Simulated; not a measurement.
# Simulated STM of Ta(100)-p(2x2)-Si surface alloy, part 3 of 3

Aim: Tersoff-Hamann images and vacuum spectra of Ta(100)-p(2x2)-Si surface alloy.

Plane-wave DFT, PBE-D3(BJ), built-in PAW (the session's first sound run).

So far, work function, upper face (eV): step 2 (relaxation) 3.53.

### 3. Images and spectra (continued)

Level of this step: plane-wave DFT, PBE-D3(BJ), built-in PAW; Tersoff-Hamann images.

Band density in the ca plane at fractional y = 0.500, with atoms of Ta and Si within 0.2 Å of it.

Values in Å⁻³, 10 rows by 16 columns, each cell a mean:
```
0.01 0.09 0.16 0.13 0.06 0.11 0.11 0.07 0.15 0.17 0.03 0.00 0.00 0.00 0.00 0.00
0.01 0.04 0.08 0.06 0.06 0.08 0.06 0.06 0.08 0.05 0.01 0.00 0.00 0.00 0.00 0.00
0.01 0.03 0.05 0.04 0.05 0.06 0.05 0.04 0.04 0.02 0.01 0.00 0.00 0.00 0.00 0.00
0.01 0.04 0.11 0.08 0.06 0.10 0.09 0.05 0.03 0.03 0.01 0.00 0.00 0.00 0.00 0.00
0.01 0.10 0.15 0.14 0.05 0.13 0.11 0.05 0.03 0.05 0.02 0.00 0.00 0.00 0.00 0.00
0.01 0.08 0.16 0.13 0.06 0.14 0.13 0.05 0.03 0.05 0.01 0.00 0.00 0.00 0.00 0.00
0.01 0.03 0.08 0.06 0.06 0.08 0.07 0.05 0.03 0.03 0.01 0.00 0.00 0.00 0.00 0.00
0.01 0.03 0.05 0.04 0.05 0.06 0.05 0.05 0.05 0.02 0.01 0.00 0.00 0.00 0.00 0.00
0.01 0.05 0.12 0.08 0.06 0.09 0.08 0.06 0.11 0.08 0.02 0.00 0.00 0.00 0.00 0.00
0.01 0.10 0.15 0.15 0.05 0.11 0.10 0.07 0.15 0.17 0.04 0.00 0.00 0.00 0.00 0.00
```
Columns run along c (16.0 Å, from fractional 0.25 to 0.92 of the cell), rows up along a (6.6 Å). Atoms in or near the plane, at fractional coordinates: Ta at (0.36, 0.00), Ta at (0.36, 0.50), Ta at (0.49, 0.00), Ta at (0.49, 0.50), Ta at (0.62, 0.00), Si at (0.61, 0.50).

By hand: a state at energy E under a flat barrier decays with κ = 0.512 √(barrier in eV) Å⁻¹. For the window at +0.05 V the mean barrier is 3.53 − (+0.03) = 3.51 eV, so κ = 0.96 Å⁻¹ for states at the zone centre; the fit gives 0.96 Å⁻¹. The two agree.

Over the biases and setpoints the corrugation runs from 0.45 to 1.0 Å.

### 4. A changed input

A run with a changed input: it repeats the earlier run that gave the images with kpoints.mp_grid.grid from [10, 10, 1] to [3, 3, 1]; its output block differs too.

Input file input.yaml:

```yaml
crystal:
  lattice:
    - [6.62, 0.0, 0.0]
    - [0.0, 6.62, 0.0]
    - [0.0, 0.0, 23.92]
  atoms:
    - { symbol: Ta, position: [0.0, 0.0, 0.3553511706] }
    - { symbol: Ta, position: [0.0, 0.5, 0.3553511706] }
    - { symbol: Ta, position: [0.5, 0.0, 0.3553511706] }
    - { symbol: Ta, position: [0.5, 0.5, 0.3553511706] }
    - { symbol: Ta, position: [0.25, 0.25, 0.4245401338] }
    - { symbol: Ta, position: [0.25, 0.75, 0.4245401338] }
    - { symbol: Ta, position: [0.75, 0.25, 0.4245401338] }
    - { symbol: Ta, position: [0.75, 0.75, 0.4245401338] }
    - { symbol: Ta, position: [0.0, 0.0, 0.4915583022] }
    - { symbol: Ta, position: [0.0, 0.5, 0.4930237242] }
    - { symbol: Ta, position: [0.5, 0.0, 0.4930237242] }
    - { symbol: Ta, position: [0.5, 0.5, 0.4911521927] }
    - { symbol: Ta, position: [0.2499165606, 0.2499165606, 0.562553895] }
    - { symbol: Ta, position: [0.2499165606, 0.7500834394, 0.562553895] }
    - { symbol: Ta, position: [0.7500834394, 0.2499165606, 0.562553895] }
    - { symbol: Ta, position: [0.7500834394, 0.7500834394, 0.562553895] }
    - { symbol: Ta, position: [0.0, 0.0, 0.6197232054] }
    - { symbol: Ta, position: [0.0, 0.5, 0.6231948169] }
    - { symbol: Ta, position: [0.5, 0.0, 0.6231948169] }
    - { symbol: Si, position: [0.5, 0.5, 0.6129977258] }
kpoints:
  mp_grid: { grid: [3, 3, 1] }
hamiltonian:
  xc: pbe
  dispersion: d3bj
scf:
  occupations: { method: fermi_dirac, width: 0.05 }
  convergence: { dr2_threshold: 1.0e-09 }
  n_extra_bands: 38
efield:
  axis: 3
  dipole_correction: true
  ramp_position: 0.97
  ramp_width: 0.06
output:
  band_densities: [{ e_range: [-0.4, 0] }, { e_range: [0, 0.4] }]
  write_potential: true
  write_density: true
  volumetric_format: npy
```

The run is started by

```
$ dft run input.yaml --threads 4 --pin off --max-ram 6144MiB --backend cpu --events-out ev --progress --plain --runs-dir out
```

Numbers of over 12 decimals in the logs are rounded to 6 here.

Log:

```text
[...]
Crystal: 20 atoms, lattice volume = 1048.280 Å³
Basis set: ecut = 420 eV, 20471 PW (Γ)
Bands: 164, of which v1, the nominal top of the filled ones, is band 126 counted from 1 (125 counted from 0)
Symmetry: 8 space group operations
[...]
k-points: 3 of 9
[...]
SCF iter   1: F=—  HF=-189345.085481 eV  |F-HF|=—  |Δ(HF+E_count)|=         —  Δρ=7.98e-3  dr2=8.74e0  ethr=1.77e-3  p=-0.031 e·Å  D=-5.32e-3 V/Å  ΔV_dip=0.13 eV  dr2_dipole=5.04e-3  V_vac-E_F(+/−)=4.18/4.05 eV  ⟨swp⟩=11.0  Hψ=2630  notcnv=0  defer=21
[...]
SCF iter  12: F=-189344.679631 eV  HF=-189344.679631 eV  |F-HF|=4.95e-10  |Δ(HF+E_count)|=   2.85e-9  Δρ=1.26e-7  dr2=5.71e-10  ethr=1.00e-12  p=0.098 e·Å  D=1.69e-2 V/Å  ΔV_dip=-0.40 eV  dr2_dipole=3.27e-11  V_vac-E_F(+/−)=3.59/4.00 eV  ⟨swp⟩=18.3  Hψ=1947  notcnv=0
SCF 1 converged in 12 iterations: F = -189344.679631 eV  dr2 = 5.71e-10
[...]
SCF converged after 12 iterations
Free energy (F): -189344.679631 eV
[...]
Internal energy: -189344.551225 eV  (E = F + TS)
E sigma→0 (E₀):  -189344.615428 eV
Entropy (-TS):   -0.128406 eV (-6.420 meV/atom)
Fermi energy:    3.936967 eV
Dipole field:    D = 0.016924 V/Å  (p = 0.098045 e·Å, saw-weighted, corrected)
Work function:   Φ+ = 3.5923 eV   Φ− = 3.9971 eV
[...]
--- Band table (eV) ---
  k-point 0: bands = [... 122 lower, 3.9816, 4.0204, 4.1520, 4.1520, 4.4424, 4.4424, 4.5024, 4.6545, ... 34 higher]
  k-point 1: bands = [... 122 lower, 3.7304, 3.8246, 3.8877, 3.9925, 4.0611, 4.0768, 4.3027, 4.3581, ... 34 higher]
  k-point 2: bands = [... 122 lower, 3.3332, 3.4148, 3.5429, 3.6768, 3.7200, 4.2125, 4.2395, 4.2475, ... 34 higher]
--- Band densities, each state counted as filled ---
  window                                       electrons  max residual (eV)  cut levels
  e_range: [-0.4, 0]                            9.333333             2.7e-6           0
  e_range: [0, 0.4]                             7.333333             4.2e-5           0
```

Wall time 15 s (4 threads of Intel Xeon Platinum 8488C (Sapphire Rapids), shared host); peak memory 2.4 GiB.

```csv
quantity,this run,earlier run,difference
"work function, upper face (eV)",3.592,3.534,0.058
"work function, lower face (eV)",3.997,3.993,0.0045
dipole along the normal (e·Å),0.09804,0.1110,-0.013
decay constant at -0.4 V (Å⁻¹),1.039,1.012,0.027
"corrugation at -0.4 V, setpoint from 3 Å (Å)",0.6882,0.6540,0.034
decay constant at +0.4 V (Å⁻¹),0.9097,0.9106,-9.2e-4
"corrugation at +0.4 V, setpoint from 3 Å (Å)",1.072,0.7936,0.28
```

What moves beyond 0.01 in its unit (for the dipole 0.5 % and 5e-5 e·Å, for corrugations under 0.1 Å a tenth of their size): corrugation at +0.4 V, setpoint from 3 Å (+0.278 Å), dipole along the normal (-0.0129 e·Å), work function, upper face (+0.0578 eV), corrugation at -0.4 V, setpoint from 3 Å (+0.0342 Å) and decay constant at -0.4 V (+0.0274 Å⁻¹).

The change shows in the results, which are not taken further.

### 5. A changed input

An input spoilt on purpose, to show how the run answers: it repeats the earlier run that gave the images with efield.axis from 3 to 0, and scf.max_iter set to 100; its output block differs too.

Edit input.yaml of step 4 so:

```diff
@@ -27,3 +27,3 @@
 kpoints:
-  mp_grid: { grid: [3, 3, 1] }
+  mp_grid: { grid: [10, 10, 1] }
 hamiltonian:
@@ -35,4 +35,5 @@
   n_extra_bands: 38
+  max_iter: 100
 efield:
-  axis: 3
+  axis: 0
   dipole_correction: true
```

Log:

```text
Error: invalid value for `efield.axis`: must be in [1, 3]; got 0
```

The job ended after 0.02 s (4 threads; peak memory 0.041 GiB).

The input was rejected at the start.

The program's message: “Error: invalid value for `efield.axis`: must be in [1, 3]; got 0”

The fault put into the input: an axis of 0, outside the range 1 to 3.

### 6. Summary of results

```json
{
  "work function": "3.53 eV",
  "filled states, sample bias -0.05 V, setpoint the mean density at 3 Å": "corrugation 1.0 Å, highest over Ta",
  "filled states, sample bias -0.05 V, setpoint the mean density at 4.5 Å": "corrugation 1.0 Å, highest over Ta",
  "filled states, sample bias -0.4 V, setpoint the mean density at 3 Å": "corrugation 0.65 Å, highest over Ta",
  "filled states, sample bias -0.4 V, setpoint the mean density at 4.5 Å": "corrugation 0.64 Å, highest over Ta",
  "filled states, sample bias -1.2 V, setpoint the mean density at 3 Å": "corrugation 0.58 Å, highest over Ta",
  "filled states, sample bias -1.2 V, setpoint the mean density at 4.5 Å": "corrugation 0.57 Å, highest over Ta",
  "empty states, sample bias +0.05 V, setpoint the mean density at 3 Å": "corrugation 0.53 Å, highest over Ta",
  "empty states, sample bias +0.05 V, setpoint the mean density at 4.5 Å": "corrugation 0.45 Å, highest over Ta",
  "empty states, sample bias +0.4 V, setpoint the mean density at 3 Å": "corrugation 0.79 Å, highest over Ta",
  "empty states, sample bias +0.4 V, setpoint the mean density at 4.5 Å": "corrugation 0.71 Å, highest over Ta",
  "empty states, sample bias +1.2 V, setpoint the mean density at 3 Å": "corrugation 0.85 Å, highest over Ta",
  "empty states, sample bias +1.2 V, setpoint the mean density at 4.5 Å": "corrugation 0.64 Å, highest over Ta"
}
```

What this shows: The bright spots lie over Ta in the filled states and over Ta in the empty states, with corrugations from 0.45 to 1.0 Å. Between 3 and 5 Å the density falls as exp(−2κz) with κ from 0.84 to 1.05 Å⁻¹, so the current drops by a factor of 5.4 to 8.2 per ångström. Windows of 0.1 eV or less hold few states of the mesh, so their images are sensitive to sampling. The Tersoff-Hamann model takes an s-wave tip and leaves out forces between tip and sample. The in-plane cell was held at the value typed in, not relaxed. Spin-orbit coupling is left out, which matters for the bands of elements this heavy.

[Logs are printed without paths, hosts, clocks, repeated set-up lines and the standing remarks that a program may print on its own settings, such as how far it seeks lower states.]

[Hosts, paths, dates, database ids (printed as entryN), source tags and the programs' standing remarks are cut or masked in the printed files.]
